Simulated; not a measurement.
## Alpha-In2Te3 ferroelectric layer monolayer in a perpendicular field

Wanted: the out-of-plane response of the alpha-In2Te3 ferroelectric layer monolayer. A positive field points along +c.

Program: an electronic-structure code. Level of theory: plane-wave DFT, PBE-D3(BJ), built-in PAW. Results are calculated unless marked as measured.

Most raw output is cut from this account.

### 1. Starting point

The cell holds 5 atoms: 3 Te and 2 In. Its edges and angles: a = 4.400 Å, b = 4.400 Å, c = 45.752 Å, α = 90.0°, β = 90.0°, γ = 120.0°. Vacuum lies along c.

### 2. Relaxation

The starting cell is a guess, so the in-plane lattice and the atoms are relaxed first, with the slab cut off from its images along the normal.

Input file input.yaml:

```yaml
crystal:
  lattice:
    - [4.4, 0.0, 0.0]
    - [-2.2, 3.8105117767, 0.0]
    - [0.0, 0.0, 45.7523847111]
  atoms:
    - { symbol: Te, position: [0.0, 0.0, 0.4196502569] }
    - { symbol: In, position: [0.3333333333, 0.6666666667, 0.4511199784] }
    - { symbol: Te, position: [0.3333333333, 0.6666666667, 0.5123189742] }
    - { symbol: In, position: [0.6666666667, 0.3333333333, 0.5530287628] }
    - { symbol: Te, position: [0.0, 0.0, 0.5803497431] }
  periodic: [true, true, false]
kpoints:
  mp_grid: { grid: [12, 12, 1] }
hamiltonian:
  xc: pbe
  dispersion: d3bj
scf:
  occupations: { method: fermi_dirac, width: 0.05 }
  convergence: { dr2_threshold: 1.0e-09 }
relax:
  f_tol: 0.004
  max_steps: 90
  cell: {}
output:
  write_potential: true
  write_density: true
  volumetric_format: npy
```

Launch:

```bash
dft run input.yaml --threads 4 --pin off --max-ram 6144MiB --backend cpu --events-out ev --progress --plain --runs-dir out
```

Wall time 92 s (4 threads of Intel Xeon Platinum 8488C (Sapphire Rapids), shared host); peak memory 1.5 GiB; 6 min of CPU time.

Step by step:

```csv
step,energy less that of the first step (eV),largest force component (eV/Å),volume (Å³)
1,0.0000,1.1332,767.10
2,-0.0786,0.8430,758.78
3,-0.1625,0.0575,754.72
4,-0.1673,0.0335,747.16
5,-0.1685,0.0094,742.34
6,-0.1685,0.0045,742.39
7,-0.1685,0.0004,742.40
8*,-0.1675,0.0005,742.40
```

Relaxation steps marked * repeat the geometry before them on a plane-wave basis chosen anew for their cell, so energy and pressure can jump there.

The run keeps the 6 symmetry operations that it works with, so distortions that break them were not tested.

```csv
cell as run,before,after,change
a (Å),4.400,4.329,-1.6 %
b (Å),4.400,4.329,-1.6 %
```

The atoms that moved most (Å, along periodic axes as changes of fractional coordinates times the final cell, across vacuum about the mean position):

```csv
atom,dx,dy,dz,length
In4,0.000,0.000,-0.130,0.130
Te5,0.000,0.000,0.105,0.105
Te1,0.000,0.000,0.068,0.068
Te3,0.000,0.000,-0.054,0.054
In2,0.000,0.000,0.011,0.011
```

The relaxed structure:

```xyz
5
Lattice="4.3286 0.0000 0.0000 -2.1643 3.7487 0.0000 0.0000 0.0000 45.7524" Properties=species:S:1:pos:R:3
Te    0.0000    0.0000   19.2681
In    0.0000    2.4991   20.6512
Te    0.0000    2.4991   23.3854
In    2.1643    1.2496   25.1725
Te    0.0000    0.0000   26.6572
```

The lattice constant a goes from 4.400 to 4.329 Å.

### 3. Atoms held, field 0

A sawtooth potential applies the field, turning back in the middle of the vacuum. With the dipole correction the typed value is the field outside the slab. The induced dipole is small, so the SCF threshold is tight.

The cell differs from the one that the last finished run ended in (c 45.752 → 25.389 Å).

Input file input.yaml:

```yaml
crystal:
  lattice:
    - [4.3285985962, 0.0, 0.0]
    - [-2.1642992981, 3.7486763471, 0.0]
    - [0.0, 0.0, 25.3890616444]
  atoms:
    - { symbol: Te, position: [0.0, 0.0, 0.3544833648] }
    - { symbol: In, position: [0.3333333333, 0.6666666667, 0.4089581919] }
    - { symbol: Te, position: [0.3333333333, 0.6666666667, 0.5166488387] }
    - { symbol: In, position: [0.6666666667, 0.3333333333, 0.587037291] }
    - { symbol: Te, position: [0.0, 0.0, 0.6455166352] }
kpoints:
  mp_grid: { grid: [12, 12, 1] }
  band_path:
    path: [[0, 0, 0], [0.5, 0, 0], [0.33333333, 0.33333333, 0], [0, 0, 0]]
    npoints: 16
hamiltonian:
  xc: pbe
  dispersion: d3bj
scf:
  occupations: { method: fermi_dirac, width: 0.02585 }
  convergence: { dr2_threshold: 1.0e-10 }
efield:
  axis: 3
  dipole_correction: true
  ramp_position: 0.97
  ramp_width: 0.06
  amplitude: 0
output:
  dos: { projected: true, e_range: [-6, 5] }
  write_potential: true
  write_density: true
  volumetric_format: npy
  elf: true
```

The job ended after 14 s (4 threads; peak memory 1.2 GiB; 55 s of CPU time).

This step gave:

* dipole along the normal: -0.07949 e·Å
* gap along the path: 0.7151 eV
* smallest direct gap along the path: 0.8400 eV
* step between the vacuum levels: 0.8864 eV
* ionisation energy, upper face: 5.458 eV
* electron affinity, upper face: 4.742 eV
* ionisation energy, lower face: 4.571 eV
* gap, the smaller of path and mesh: 0.7151 eV

Running mean over a fixed 2.7 Å (it still follows the layers) of the planar mean; the ramp of the sawtooth is left out. Table of electron's electrostatic potential energy less the Fermi level by z:

```csv
z (Å),electron's electrostatic potential energy less the Fermi level (eV)
3.0,4.19
3.5,4.19
4.0,4.19
4.5,4.19
5.0,4.19
5.5,4.18
6.0,4.13
6.5,3.95
7.0,3.26
7.5,2.31
8.0,1.44
8.5,-0.271
9.0,-2.22
9.5,-3.62
10.0,-3.72
10.5,-3.35
11.0,-2.47
11.5,-1.27
12.0,0.194
12.5,0.616
13.0,-0.0797
13.5,-1.39
14.0,-2.43
14.5,-3.48
15.0,-3.66
15.5,-3.09
16.0,-2.30
16.5,-0.614
17.0,1.23
17.5,2.63
18.0,3.39
18.5,4.36
19.0,4.90
19.5,5.03
20.0,5.07
20.5,5.08
21.0,5.08
21.5,5.08
22.0,5.08
```

The density of states has structure finer than the step of the table below, so its rows give means over 0.25 eV, whole bins alone (the curve runs from -6 to 2.33 eV). Peaks (eV: height): -5.810: 23.2, -3.790: 8.50, -2.470: 13.9, -1.370: 9.44, -0.980: 7.97, 1.090: 8.63, 1.280: 8.18.

The density of states by energy, zero at the Fermi level of the run, which the smearing sets inside the gap; means over each step:

```csv
energy (eV),density of states (states/eV a cell)
-5.75,5.46
-5.50,1.37
-5.25,0.909
-5.00,0.735
-4.75,0.620
-4.50,0.590
-4.25,0.613
-4.00,1.18
-3.75,5.36
-3.50,3.63
-3.25,3.46
-3.00,2.48
-2.75,4.19
-2.50,6.17
-2.25,5.25
-2.00,3.90
-1.75,3.63
-1.50,3.82
-1.25,3.69
-1.00,3.80
-0.75,3.69
-0.50,2.49
-0.25,0.00219
0.00,0
0.25,0.00475
0.50,1.14
0.75,2.41
1.00,5.46
1.25,3.30
1.50,2.09
1.75,1.59
2.00,0.690
```

Projected DOS per atom over height of the atomic layer and energy from the Fermi level. Layers: Te In Te In Te from below.

Ten even steps from '_' (0.00 states/eV) to '@' (2.36 states/eV), each cell a mean:
```
..--______
__..__..__
..::......
====------
..........
__________
__________
____==__==
____##__##
..__--..@@
--__--..++
++..==::==
@@::==::--
##::::..::
==..--..::
++----....
::::--::::
__________
__________
______..__
______::..
::----==::
```
Columns: height of the atomic layer (Å) from 9 to 16.4 (not evenly spaced); rows upwards: energy from the Fermi level (eV) from -5.96 to 2.32.

Electronic bands along the path, in eV, zero at the Fermi level of the run, which the smearing sets inside the gap:

```csv
point,band 34,band 35,band 36,band 37,band 38,band 39,band 40,band 41
Γ,-0.75,-0.75,-0.50,-0.50,0.34,1.15,2.62,3.23
halfway,-1.89,-1.65,-1.33,-0.43,0.89,1.47,2.37,3.52
M,-2.38,-2.17,-1.34,-0.61,0.39,0.68,1.95,3.29
halfway,-2.54,-2.44,-1.63,-0.90,0.93,1.15,2.59,3.36
K,-2.78,-2.47,-2.07,-0.88,1.09,1.27,2.79,3.61
halfway,-2.50,-1.56,-1.16,-0.97,1.18,1.78,2.77,3.10
Γ,-0.75,-0.75,-0.50,-0.50,0.34,1.15,2.62,3.23
```

ELF in the ca plane at fractional y = 0.667, with atoms of In and Te within 0.2 Å of it. It is the smooth field of the valence electrons, not physical close to the nuclei.

Ten even steps from '0' (0.00) to '9' (0.70), each cell a mean:
```
00000000000000246899888642101245542234799999
00000000000001257999888741000001112234799999
00000000000000247899888642101133432234799999
00000000000000124678887533224689985323578887
00000000000000001234553333347888898422344443
00000000000000000012333223348764468621111110
00000000000000000001233000348630036620000000
00000000000000000001233000348620036620000000
00000000000000000011333212348753367620011100
00000000000000001234543333347887898521234433
00000000000000024577876433234799985323577776
```
Columns run along c (16.0 Å, from fractional 0.07 to 0.70 of the cell), rows up along a (4.3 Å). Atoms in or near the plane, at fractional coordinates: In at (0.41, 0.33), Te at (0.52, 0.33).

Electrostatic potential energy in the ca plane at fractional y = 0.667, with atoms of In and Te within 0.2 Å of it. With pseudopotentials it is smooth inside the atoms' cores, unlike the true potential.

Values in eV, 6 rows by 16 columns, each cell a mean:
```
  5   5   5   5   5   5   2  -2   1   3   4   4   2  -1  -1   1
  5   5   5   5   5   5   3  -1   1   3   4   3   2  -1   0   2
  5   5   5   5   5   5   4   1 -11  -7  -1 -11  -4   2   3   4
  5   5   5   5   5   5   4  -2 -26 -22 -10   3  -9   3   4   5
  5   5   5   5   5   5   4  -1 -24 -20  -8  -3  -9   3   4   5
  5   5   5   5   5   5   4   1  -5  -3   1  -6  -1   2   2   3
```
Columns run along c (16.0 Å, from fractional 0.07 to 0.70 of the cell; values clipped at the 3rd and 97th percentile), rows up along a (4.3 Å). Atoms in or near the plane, at fractional coordinates: In at (0.41, 0.33), Te at (0.52, 0.33).

Valence density in the ca plane at fractional y = 0.667, with atoms of In and Te within 0.2 Å of it. It is the smooth field of the valence electrons, not physical close to the nuclei.

Ten steps, logarithmic in the rise over the least value, from '0' (0 e/Å³) to '9' (13 e/Å³), each cell a mean:
```
00000000000000000011222110000001111112222211
00000000000000000012222110000000001122222221
00000000000000000012222110000000111112222211
00000000000000000011122111000112211111111110
00000000000000000001112332211233332111111100
00000000000000000000124666322357753110000000
00000000000000000000125898533479974210000000
00000000000000000000126898533489974210000000
00000000000000000000124676422357753210000000
00000000000000000001112333211233432111111000
00000000000000000011122211101112221111111110
```
Columns run along c (16.0 Å, from fractional 0.07 to 0.70 of the cell), rows up along a (4.3 Å). Atoms in or near the plane, at fractional coordinates: In at (0.41, 0.33), Te at (0.52, 0.33).

The gap is 0.72 eV, with the valence edge 5.46 eV and the conduction edge 4.74 eV under the upper vacuum level. Spin-orbit coupling, left out in this run, matters for the bands of elements this heavy.

### 4. Single point, field 0.1 V/Å

input.yaml, as its differences from that of step 3:

```diff
@@ -27,5 +27,4 @@
   ramp_width: 0.06
-  amplitude: 0
+  amplitude: 0.1
 output:
-  dos: { projected: true, e_range: [-6, 5] }
   write_potential: true
@@ -33,2 +32 @@
   volumetric_format: npy
-  elf: true
```

Run time: 16 s. Hardware: 4 threads; peak memory 1 GiB; 62 s of CPU time.

The dipole is 0.00679 e·Å, 0.0863 e·Å from its value without field, and the gap 0.691 eV.

### 5. Single point, field -0.1 V/Å

input.yaml, as its differences from that of step 4:

```diff
@@ -27,3 +27,3 @@
   ramp_width: 0.06
-  amplitude: 0.1
+  amplitude: -0.1
 output:
```

Run time: 15 s. Hardware: 4 threads; peak memory 1 GiB.

The dipole is -0.166 e·Å, -0.0862 e·Å from its value without field, and the gap 0.739 eV.

### 6. Response, atoms held

This step: plane-wave DFT, PBE-D3(BJ), built-in PAW; response to a field along the normal, atoms held.

The dipoles give the slope, and the difference of two potentials shows where the field is screened.

Numbers from this step:

- equivalent conductor thickness p/(ε₀AE): 9.618 Å
- distance between the outer atoms: 7.389 Å

The dipole of the cell by applied field:

```csv
applied field (V/Å),dipole of the cell (e·Å)
-0.1000,-0.166
0.0000,-0.0795
0.1000,0.00679
```

Local field over the applied field, running mean. From the potentials at -0.1 and 0.1 V/Å; running mean over 2.5 Å. The local field over applied field by z:

```csv
z (Å),local field over applied field
5,0.992
6,0.946
7,0.749
8,0.408
9,0.117
10,0.0609
11,0.0845
12,0.0742
13,0.0265
14,0.0373
15,0.0472
16,0.0678
17,0.276
18,0.620
19,0.895
20,0.983
21,0.998
```

The induced electron density oscillates, so the rows of the table below give means over windows of 1 Å about each position, cut where the curve ends. Its maxima inside the range that stand out by 2 % of the span (Å: e/Å³ per V/Å): 7.8: 0.00328, 11.4: 8.1e-4, 13.0: 7.5e-4, 15.0: 8.8e-4. Its minima: 10.4: -0.00122, 12.3: -2.8e-5, 14.0: -0.00128, 17.5: -0.00334.

Electrons, planar mean, per unit field. Table of induced electron density by z; means over each step:

```csv
z (Å),induced electron density (e/Å³ per V/Å)
5,4.0e-5
6,3.1e-4
7,0.00162
8,0.00271
9,8.2e-4
10,-4.8e-4
11,-1.0e-4
12,3.1e-4
13,4.6e-4
14,-7.8e-4
15,6.0e-4
16,-3.6e-4
17,-0.00192
18,-0.00250
19,-6.2e-4
20,-9.1e-5
21,-1.2e-5
```

The smaller of the gaps on the path and on the k-mesh, counted as 0 under 0.03 eV. Gap against applied field:

```csv
applied field (V/Å),gap (eV)
-0.1000,0.739
0.0000,0.715
0.1000,0.691
```

By hand: between -0.1 and 0.1 V/Å the dipole changes by 0.1725 e·Å, a slope of 0.8624 e·Å²/V. A perfect conductor of thickness t has p = ε₀AEt, so t = 180.95 × 0.8624 / 16.227 = 9.62 Å (e/ε₀ = 180.95 V·Å, A in Å²).

The induced dipole is that of a conductor 9.62 Å thick.

### 7. Summary of results

| Item | Value |
| --- | --- |
| gap without field | 0.715 eV |
| ionisation energy, upper face | 5.46 eV |
| electron affinity, upper face | 4.74 eV |
| step between the vacuum levels | 0.886 eV |
| equivalent conductor thickness, atoms held | 9.62 Å |

The induced dipole equals that of a perfect conductor 9.62 Å thick, while the outer atoms lie 7.39 Å apart; an out-of-plane ε follows only once a thickness t is chosen, by 1 − 1/ε = 9.62 Å / t. The two faces differ: the vacuum level above lies 0.89 eV higher than the one below. The gap goes from 0.72 eV to 0.74 eV at -0.1 V/Å. Semilocal functionals give gaps that are too small, and excitons are not included. Spin-orbit coupling is left out, which matters for the bands of elements this heavy.

[Logs are printed without paths, hosts, clocks, repeated set-up lines and the standing remarks that a program may print on its own settings, such as how far it seeks lower states.]

[Hosts, paths, dates, database ids (printed as entryN), source tags and the programs' standing remarks are cut or masked in the printed files.]

[Maps of the electrostatic potential energy from the program leave out the sawtooth potential of an applied field or a dipole correction, so their vacuum need not be flat; planar profiles and work functions include it.]

[The density of states shown here was stored with 400 of the rows of the run's finer table, so its peaks can read low, often by over a quarter, or be missed, and its means over a window can be off by a tenth or more.]
